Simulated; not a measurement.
# NaH/NaF: band offsets and transmission through a thin layer

Is the second crystal in NaH/NaF a barrier for electrons, for holes, or both? The lead is NaH rock salt(001) and the layer set into it NaF rock salt(001), on a common net of side 3.422 Å (+0.0 % and +3.0 % against typed lattice constants near PBE's). Layer spacings come from each crystal relaxed along the normal on that net, and the joins take the mean spacing. The first steps treat the bulk crystals alone. r2SCAN has lattice constants of its own, so the true strain differs.

Program: an electronic-structure code. Level of theory: r2SCAN DFT, plane waves, PAW files, in the first sound run; inputs show where later runs differ. Results are calculated unless marked as measured.

**1. The structure**

It takes space group I4/mmm (No. 139, tetragonal). Conventional cell: a = 3.422 Å, b = 3.422 Å, c = 4.602 Å, α = 90.00°, β = 90.00°, γ = 90.00°. Nearest to F lie 6 Na at 2.30 to 2.42 Å. Nearest to Na lie 6 F at 2.30 to 2.42 Å. Farther neighbours and most contacts between anions are not listed.

**2. Relaxing along the normal, strain 0.0297, crystal NaF rock salt(001)**

The crystal is held to the common net and relaxed along the normal.

input.yaml reads:

```yaml
crystal:
  lattice:
    - [3.422, 0.0, 0.0]
    - [0.0, 3.422, 0.0]
    - [0.0, 0.0, 4.6023928327]
  atoms:
    - { symbol: F, position: [0.0, 0.0, 0.0] }
    - { symbol: Na, position: [0.5, 0.5, 0.0] }
    - { symbol: F, position: [0.5, 0.5, 0.5] }
    - { symbol: Na, position: [0.0, 0.0, 0.5] }
kpoints:
  mp_grid: { grid: [8, 8, 6] }
scf:
  occupations: { method: fixed }
  max_iter: 120
hamiltonian:
  xc: r2scan
output: {}
relax:
  f_tol: 0.01
  max_steps: 40
  cell: { fix: [a, b, angles] }
```

Command:

```bash
> dft run input.yaml --threads 4 --pin off --max-ram 8192MiB --backend cpu --events-out ev --progress --plain --runs-dir out
```

Numbers of over 12 decimals in the logs are rounded to 6 here.

Output:

```text
Engine: dft, aarch64-unknown-linux-gnu
Pseudopotentials: kind: paw
Pseudopotential: F, paw, valence charge 7, recommended cutoff 500 eV (meta_gga), F.paw
Pseudopotential: Na, paw, valence charge 9, recommended cutoff 500 eV (meta_gga), Na.paw
Functional definition: r2SCAN
  parameter k0 = 0.174
  parameter k1 = 0.065
  parameter a1 = 4.9479
  exchange = r2scan_x(k0 = k0, k1 = k1, a1 = a1)
  correlation = r2scan_c
Crystal: 4 atoms, lattice volume = 53.894 Å³
Basis set: ecut = 500 eV, 1361 PW (Γ), exchange–correlation on 100×100×144 points (64 copies of the dense FFT grid, shifted against one another)
Bands: 20, of which v1, the nominal top of the filled ones, is band 16 counted from 1 (15 counted from 0)
Symmetry: 32 space group operations
Space group: I4/mmm (ITA 139), of the structure as read, at distance tolerance 3.8e-5 Å
k-points: 60 of 384
Non-local potential: F, projectors of the file, l = 0: 2, l = 1: 2, l = 2: 1
Non-local potential: Na, projectors of the file, l = 0: 3, l = 1: 2, l = 2: 1
PAW form: soft (Blöchl's): semilocal exchange-correlation on the pseudo side does not see the compensation charge
PAW frozen core: F, regenerated for the run's functional (the file was generated under x = pbe(κ = 0.804, μ = 0.219515), c = pbe(β = 0.066725))
PAW frozen core: Na, regenerated for the run's functional (the file was generated under x = pbe(κ = 0.804, μ = 0.219515), c = pbe(β = 0.066725))
PAW one-centre angular grid: F, 302 points (default); XC on 160 Gauss nodes
PAW one-centre angular grid: Na, 302 points (default); XC on 339 of its mesh's 2595 points in the sphere
Initial density: superposition of atomic densities (neutral atoms: chi_scale 0, normalization atom), corrected by the library's trained network
Initial wavefunctions: pseudopotential atomic-orbital guess
Functional: x = r2scan, c = r2scan; τ floored in thin density (d = 2e-4 eV/Å³)
SCF iter   1: F=—  HF=-4602.585306 eV  |F-HF|=—  |Δ(HF+E_count)|=         —  Δρ=9.54e-3  dr2=3.21e-2  dr2_τ=5.02e-2  ethr=1.77e-3  ⟨swp⟩=4.3  Hψ=4993  notcnv=0  defer=106
preconditioner: auto → none  [insulator: Δε(μ)=6.940 eV  Ē_g=24.423 eV  n_scr=14 (ndim 8)  ℏωp=26.8 eV  f_vac=0.145  ε∞_Penn≈2.2]
SCF iter   2: F=—  HF=-4602.646186 eV  |F-HF|=—  |Δ(HF+E_count)|=   6.09e-2  Δρ=4.10e-3  dr2=2.51e-3  dr2_τ=1.08e-3  ethr=1.00e-4  ⟨swp⟩=3.0  Hψ=2874  notcnv=0  defer=118
SCF iter   3: F=—  HF=-4602.646294 eV  |F-HF|=—  |Δ(HF+E_count)|=   1.08e-4  Δρ=1.17e-3  dr2=5.88e-4  dr2_τ=9.69e-5  ethr=7.84e-6  ⟨swp⟩=2.0  Hψ=2162  notcnv=0  defer=118
SCF iter   4: F=—  HF=-4602.646216 eV  |F-HF|=—  |Δ(HF+E_count)|=   7.76e-5  Δρ=5.26e-4  dr2=3.52e-5  dr2_τ=1.10e-5  ethr=1.84e-6  ⟨swp⟩=2.0  Hψ=1632  notcnv=0  defer=116
SCF iter   5: F=—  HF=-4602.646219 eV  |F-HF|=—  |Δ(HF+E_count)|=   2.89e-6  Δρ=3.72e-5  dr2=1.23e-7  dr2_τ=8.56e-8  ethr=1.10e-7  ⟨swp⟩=3.0  Hψ=2150  notcnv=0
SCF iter   6: F=-4602.646219 eV  HF=-4602.646219 eV  |F-HF|=2.65e-9  |Δ(HF+E_count)|=   3.45e-7  Δρ=5.54e-6  dr2=6.25e-9  dr2_τ=1.43e-9  ethr=3.13e-10  ⟨swp⟩=4.0  Hψ=4316  notcnv=0
SCF 1 converged in 6 iterations: F = -4602.646219 eV  dr2 = 6.25e-9
  greatest PAW one-centre occupation: 1.000 electrons in one spin orbital (limit 2), on the Na atom at site 3 (counted from 0), in its partial waves of l = 0
relax step   1: F+E_penalty+E_count = -4602.64621942 eV  Δ(F+E_penalty+E_count) = +0.000e0 eV  max|allowed force component| = 1.353e-29 eV/Å  Δτ_max = 0.0000 Å  P = -4.232 GPa  Ω = 53.894 Å³  fix = [a, b, alpha, beta, gamma]  reactions: a -5.199, b -5.199 GPa  (6 SCF iters, dr2 threshold 1.00e-7 eV, accepted)
Crystal: 4 atoms, lattice volume = 53.581 Å³
Basis set: ecut = 500 eV, 1337 PW (Γ), exchange–correlation on 100×100×144 points (64 copies of the dense FFT grid, shifted against one another)
Initial density: handed on by an earlier stage of this run
Initial wavefunctions: those handed on with the density
iter 1 solved again at ethr=3.66e-7 eV; its pass at ethr=3.10e-3 eV (dr2=1.17e-4 eV) is discarded
SCF iter   1: F=—  HF=-4602.649122 eV  |F-HF|=—  |Δ(HF+E_count)|=         —  Δρ=5.67e-4  dr2=1.42e-4  dr2_τ=9.24e-4  ethr=3.66e-7  ⟨swp⟩=2.0  Hψ=5502  notcnv=0  defer=56
automatic band count: iteration 1 solves 19 bands in place of 20: the levels show a gap, and the empty bands left out lie too high to hold charge; the band table lists the bands solved (type scf.n_extra_bands for more)
preconditioner: auto → none  [insulator: Δε(μ)=6.732 eV  Ē_g=23.445 eV  n_scr=14 (ndim 8)  ℏωp=26.8 eV  f_vac=0.160  ε∞_Penn≈2.3]
SCF iter   2: F=—  HF=-4602.650270 eV  |F-HF|=—  |Δ(HF+E_count)|=   1.15e-3  Δρ=2.98e-4  dr2=2.32e-5  dr2_τ=4.88e-6  ethr=3.66e-7  ⟨swp⟩=2.0  Hψ=2221  notcnv=0  defer=59
SCF iter   3: F=—  HF=-4602.650270 eV  |F-HF|=—  |Δ(HF+E_count)|=   5.79e-7  Δρ=1.17e-4  dr2=3.83e-6  dr2_τ=7.11e-7  ethr=7.23e-8  ⟨swp⟩=2.9  Hψ=1976  notcnv=0  defer=59
SCF iter   4: F=-4602.650270 eV  HF=-4602.650270 eV  |F-HF|=5.37e-8  |Δ(HF+E_count)|=   8.53e-8  Δρ=3.51e-5  dr2=2.98e-7  dr2_τ=4.56e-8  ethr=1.25e-9  ⟨swp⟩=2.4  Hψ=3908  notcnv=0
SCF 2 converged in 4 iterations: F = -4602.650270 eV  dr2 = 2.98e-7
relax step   2: F+E_penalty+E_count = -4602.65026951 eV  Δ(F+E_penalty+E_count) = -4.050e-3 eV  max|allowed force component| = 1.005e-29 eV/Å  Δτ_max = 0.0000 Å  P = -3.972 GPa  Ω = 53.581 Å³  energy of the carried Pulay correction = +1.418e-4 eV  fix = [a, b, alpha, beta, gamma]  reactions: a -5.112, b -5.112 GPa  (4 SCF iters, dr2 threshold 4.00e-7 eV, accepted)
Crystal: 4 atoms, lattice volume = 52.700 Å³
Basis set: ecut = 500 eV, 1329 PW (Γ), exchange–correlation on 100×100×144 points (64 copies of the dense FFT grid, shifted against one another)
iter 1 solved again at ethr=3.42e-6 eV; its pass at ethr=3.10e-3 eV (dr2=1.10e-3 eV) is discarded
SCF iter   1: F=—  HF=-4602.647082 eV  |F-HF|=—  |Δ(HF+E_count)|=         —  Δρ=1.58e-3  dr2=1.05e-3  dr2_τ=7.55e-3  ethr=3.42e-6  ⟨swp⟩=2.0  Hψ=5695  notcnv=0  defer=52
automatic band count: iteration 1 solves 19 bands in place of 20: the levels show a gap, and the empty bands left out lie too high to hold charge; the band table lists the bands solved (type scf.n_extra_bands for more)
preconditioner: auto → none  [insulator: Δε(μ)=6.819 eV  Ē_g=23.577 eV  n_scr=14 (ndim 8)  ℏωp=27.1 eV  f_vac=0.153  ε∞_Penn≈2.3]
SCF iter   2: F=—  HF=-4602.654726 eV  |F-HF|=—  |Δ(HF+E_count)|=   7.64e-3  Δρ=7.94e-4  dr2=1.67e-4  dr2_τ=3.72e-5  ethr=3.27e-6  ⟨swp⟩=3.0  Hψ=2338  notcnv=0  defer=59
SCF iter   3: F=—  HF=-4602.654730 eV  |F-HF|=—  |Δ(HF+E_count)|=   4.73e-6  Δρ=3.04e-4  dr2=2.51e-5  dr2_τ=4.14e-6  ethr=5.21e-7  ⟨swp⟩=2.7  Hψ=2086  notcnv=0  defer=56
SCF iter   4: F=—  HF=-4602.654729 eV  |F-HF|=—  |Δ(HF+E_count)|=   1.48e-6  Δρ=1.05e-4  dr2=2.86e-6  dr2_τ=3.89e-7  ethr=7.85e-8  ⟨swp⟩=2.0  Hψ=1690  notcnv=0  defer=59
SCF iter   5: F=-4602.654729 eV  HF=-4602.654729 eV  |F-HF|=3.99e-8  |Δ(HF+E_count)|=   6.21e-8  Δρ=1.31e-5  dr2=3.71e-8  dr2_τ=1.50e-8  ethr=1.25e-9  ⟨swp⟩=2.8  Hψ=4052  notcnv=0
SCF 3 converged in 5 iterations: F = -4602.654729 eV  dr2 = 3.71e-8
relax step   3: F+E_penalty+E_count = -4602.65472912 eV  Δ(F+E_penalty+E_count) = -4.460e-3 eV  max|allowed force component| = 7.131e-30 eV/Å  Δτ_max = 0.0000 Å  P = -3.135 GPa  Ω = 52.700 Å³  energy of the carried Pulay correction = +5.475e-4 eV  fix = [a, b, alpha, beta, gamma]  reactions: a -4.848, b -4.848 GPa  (5 SCF iters, dr2 threshold 4.00e-7 eV, accepted)
[...]
relax step   4: F+E_penalty+E_count = -4602.65477360 eV  Δ(F+E_penalty+E_count) = -4.448e-5 eV  max|allowed force component| = 8.628e-30 eV/Å  Δτ_max = 0.0000 Å  P = -3.267 GPa  Ω = 52.829 Å³  energy of the carried Pulay correction = +4.874e-4 eV  fix = [a, b, alpha, beta, gamma]  reactions: a -4.887, b -4.887 GPa  (4 SCF iters, dr2 threshold 2.11e-7 eV, accepted)
Initial wavefunctions: pseudopotential atomic-orbital guess (no wavefunctions were taken with the density)
iter 1 solved again at ethr=1.18e-8 eV; its pass at ethr=3.10e-3 eV (dr2=3.78e-6 eV) is discarded
SCF iter   1: F=—  HF=-4602.654231 eV  |F-HF|=—  |Δ(HF+E_count)|=         —  Δρ=8.30e-5  dr2=3.89e-7  dr2_τ=1.74e-6  ethr=1.18e-8  ⟨swp⟩=3.0  Hψ=8055  notcnv=0  defer=117
preconditioner: auto → none  [insulator: Δε(μ)=6.799 eV  Ē_g=24.179 eV  n_scr=14 (ndim 8)  ℏωp=27.0 eV  f_vac=0.160  ε∞_Penn≈2.2]
SCF iter   2: F=—  HF=-4602.654232 eV  |F-HF|=—  |Δ(HF+E_count)|=   3.79e-7  Δρ=4.09e-5  dr2=9.64e-8  dr2_τ=1.86e-7  ethr=1.22e-9  ⟨swp⟩=2.6  Hψ=1990  notcnv=0  defer=14
SCF iter   3: F=—  HF=-4602.654232 eV  |F-HF|=—  |Δ(HF+E_count)|=   2.81e-7  Δρ=5.84e-6  dr2=1.04e-8  dr2_τ=1.20e-9  ethr=3.01e-10  ⟨swp⟩=2.0  Hψ=2040  notcnv=0  defer=14
SCF iter   4: F=—  HF=-4602.654232 eV  |F-HF|=—  |Δ(HF+E_count)|=   2.48e-9  Δρ=1.29e-6  dr2=1.47e-10  dr2_τ=2.15e-10  ethr=3.25e-11  ⟨swp⟩=2.0  Hψ=1754  notcnv=0  defer=14
SCF iter   5: F=-4602.654232 eV  HF=-4602.654232 eV  |F-HF|=3.27e-11  |Δ(HF+E_count)|=  5.52e-10  Δρ=3.43e-7  dr2=1.09e-11  dr2_τ=1.14e-11  ethr=1.00e-12  ⟨swp⟩=4.0  Hψ=4279  notcnv=0
SCF 5 converged in 5 iterations: F = -4602.654232 eV  dr2 = 1.09e-11
relax step   5: F+E_penalty+E_count = -4602.65423179 eV  Δ(F+E_penalty+E_count) = +5.418e-4 eV  max|allowed force component| = 2.376e-29 eV/Å  Δτ_max = 0.0000 Å  P = -3.259 GPa  Ω = 52.829 Å³  fix = [a, b, alpha, beta, gamma]  reactions: a -4.882, b -4.882 GPa  stress off target by 1.38e-2 GPa on what of the cell is left free  SCF on the basis re-selected at this cell (its energy is not comparable with the rows above)  (5 SCF iters)
basis re-selected at this cell: Δ(F+E_penalty+E_count) = +5.418e-4 eV, ΔP = +0.008 GPa vs the last step (what re-selecting the basis moved, of the pressure what is left beyond the Pulay correction that the steps carried, after the strain that the cell walked since its last selection, with what the two solves' SCF thresholds leave and, on support functions, any second-order correction that the steps lacked; it is no m [...]
SCF converged after 5 iterations
Free energy (F): -4602.654232 eV
Harris-Foulkes:  -4602.654232 eV  (|F-HF|=3.27e-11)
Internal energy: -4602.654232 eV  (E = F + TS)
E sigma→0 (E₀):  -4602.654232 eV
Fermi energy:    -0.030377 eV
--- Per-component energies (eV) ---
  E_band       = -519.987923
  E_kinetic    = 660.248526
  E_local      = -3474.778356  (includes V_loc(G=0)·N_el)
  E_nonlocal   = 377.338641
  E_hartree    = 1240.093553
  E_xc         = -234.218842
  E_vxc        = -346.766164  (∫ρ·V_xc dr)
  E_paw        = -941.167173  (= ΣΔE_a)
  E_vpaw       = -243.972495  (= ΣTr[D̂ρ^β])
  E_aug_tail   = 0.002059  (compensation charges beyond the density's cutoff)
  E_vtau       = 27.752708  (kinetic-family band-sum trace: ∫τ·v_τ [+ j·A + Jᵃ·Aᵃ] dr)
  E_ewald      = -2230.057322
  E_core_change = -0.115318  (= ΣΔE_core)
  E_smearing   = -0.000000  (= −TS)
  E_closure    = -0.000000  (closes the sum)
  Σ components = -4602.654232   (vs F -4602.654232, Δ=0.00e0)
--- Forces (eV/Å), atoms counted from 1 ---
  atom   1  F     -0.00000000    -0.00000000     0.00000000
  atom   2  Na     0.00000000     0.00000000     0.00000000
  atom   3  F     -0.00000000     0.00000000     0.00000000
  atom   4  Na    -0.00000000    -0.00000000    -0.00000000
  max |Σ_I F_I| component: 2.54e-29 eV/Å
--- Stress (GPa, compression-positive) ---
       -4.881512       0.000000       0.000000
       -0.000000      -4.881512       0.000000
        0.000000       0.000000      -0.013779
  P = ⅓ Tr σ = -3.2589 GPa (-32.589 kbar)
--- Relaxed structure (4 steps of the walk, 4 accepted, 1 SCFs on fresh bases) ---
  F+E_penalty+E_count = -4602.65423179 eV   max|allowed force component| = 2.376e-29 eV/Å   (the final SCF, on the basis selected at the relaxed cell)
  cell:  # Å, volume = 52.8295 Å³
    - [3.422, 0, 0.0]
    - [0, 3.422, 0.0]
    - [0.0, 0.0, 4.511452]
  atoms:
    - { symbol: F, position: [0, 0, 0.0] }
    - { symbol: Na, position: [0.500000, 0.500000, 0.0] }
    - { symbol: F, position: [0.500000, 0.500000, 0.500000] }
    - { symbol: Na, position: [0, 0, 0.500000] }
```

The job ended after 8.4 s (4 threads of Arm Neoverse V1, shared host; peak memory 0.47 GiB).

Step by step:

```csv
step,energy less that of the first step (eV),largest force component (eV/Å),pressure (GPa),volume (Å³)
1,0.0000,0.0000,-4.23,53.89
2,-0.0041,0.0000,-3.97,53.58
3,-0.0085,0.0000,-3.13,52.70
4,-0.0086,0.0000,-3.27,52.83
5*,-0.0080,0.0000,-3.26,52.83
```

Relaxation steps marked * repeat the geometry before them on a plane-wave basis chosen anew for their cell, so energy and pressure can jump there.

Forces are held to the 32 operations that the run works with; a distortion that breaks them can't arise in this run.

```csv
"conventional cell, symmetrised",before,after,change
a (Å),3.422,3.422,+0.0 %
b (Å),3.422,3.422,+0.0 %
c (Å),4.602,4.511,-2.0 %
volume (Å³/atom),13.47,13.21,-2.0 %
```

Final coordinates:

```xyz
4
Lattice="3.4220 0.0000 0.0000 0.0000 3.4220 0.0000 0.0000 0.0000 4.5115" Properties=species:S:1:pos:R:3 pbc="T T T"
F     0.0000    0.0000    0.0000
Na    1.7110    1.7110    0.0000
F     1.7110    1.7110    2.2557
Na    0.0000    0.0000    2.2557
```

Numbers from this step:

```yaml
free_energy: -4602.6542 eV
fermi_energy: -0.03038 eV
pressure: -3.259 GPa
```

**3. The bulk crystal and its band edges, strain 0.0297, crystal NaF rock salt(001)**

The band edges of this cell are searched, off the mesh as well.

input.yaml, as its differences from that of step 2:

```diff
@@ -4,3 +4,3 @@
     - [0.0, 3.422, 0.0]
-    - [0.0, 0.0, 4.6023928327]
+    - [0.0, 0.0, 4.5114515234]
   atoms:
@@ -12,2 +12,3 @@
   mp_grid: { grid: [8, 8, 6] }
+  band_path: { path: [VBM, CBM], npoints: 24 }
 scf:
@@ -17,6 +18,7 @@
   xc: r2scan
-output: {}
-relax:
-  f_tol: 0.01
-  max_steps: 40
-  cell: { fix: [a, b, angles] }
+output:
+  eigenvalues: true
+checkpoint:
+  write: NaF.run
+  compress: false
+  write_wavefunctions: false
```

Output:

```text
[...]
Crystal: 4 atoms, lattice volume = 52.829 Å³
Basis set: ecut = 500 eV, 1337 PW (Γ), exchange–correlation on 100×100×144 points (64 copies of the dense FFT grid, shifted against one another)
Bands: 20, of which v1, the nominal top of the filled ones, is band 16 counted from 1 (15 counted from 0)
Symmetry: 32 space group operations
[...]
k-points: 60 of 384
[...]
SCF iter   1: F=—  HF=-4602.593231 eV  |F-HF|=—  |Δ(HF+E_count)|=         —  Δρ=9.57e-3  dr2=3.12e-2  dr2_τ=5.15e-2  ethr=1.77e-3  ⟨swp⟩=4.4  Hψ=4876  notcnv=0  defer=109
[...]
SCF iter   6: F=-4602.654232 eV  HF=-4602.654232 eV  |F-HF|=2.71e-9  |Δ(HF+E_count)|=   3.41e-7  Δρ=5.18e-6  dr2=5.35e-9  dr2_τ=1.12e-9  ethr=3.13e-10  ⟨swp⟩=3.8  Hψ=3773  notcnv=0
SCF 1 converged in 6 iterations: F = -4602.654232 eV  dr2 = 5.35e-9
[...]
NSCF: frozen V_eff on 40 k-points
[...]
SCF converged after 6 iterations
Free energy (F): -4602.654232 eV
[...]
Internal energy: -4602.654232 eV  (E = F + TS)
E sigma→0 (E₀):  -4602.654232 eV
Fermi energy:    -0.030407 eV
[...]
--- Band table (eV; the first three rows and the last of 60) ---
  k-point 0: bands = [... 12 lower, -0.4788, -0.0435, -0.0304, -0.0304, 6.7686, 13.3796, 14.1451, 14.4365]
  k-point 1: bands = [... 12 lower, -0.4520, -0.1996, -0.0640, -0.0640, 7.1013, 12.4500, 13.5858, 16.2795]
  k-point 2: bands = [... 12 lower, -0.3765, -0.3765, -0.1528, -0.1528, 7.9918, 10.7639, 14.2039, 16.6577]
  k-point 59: bands = [... 12 lower, -0.8143, -0.8143, -0.6190, -0.6190, 13.5128, 13.5128, 13.5128, 13.5128]
```

It took 3.9 s on 4 threads; peak memory 0.42 GiB.

In the SCF lines HF is the Harris–Foulkes energy and dr2 the Hartree energy of the density residual, in eV; the loop may stop once dr2 is under the threshold and the program's other checks hold. Hψ counts applications of the Hamiltonian.

Numbers from this step:

```
Fermi energy        : -0.03041 eV
gap on the k-mesh   : 6.799 eV
gap on path         : 6.799 eV, by band count; negative where bands overlap
edge places on path : 0, 0 1/A along the path
```

Levels at VBM (eV): -1.10, -0.45, -0.45, -0.01, 0.00, 0.00, 6.80.

The searched edges give 6.80 eV, as on the mesh.

(Part 1 of 4 ends here.)

[Logs are printed without paths, hosts, clocks, repeated set-up lines and the standing remarks that a program may print on its own settings, such as how far it seeks lower states.]

[Hosts, paths, dates, database ids (printed as entryN), source tags and the programs' standing remarks are cut or masked in the printed files.]
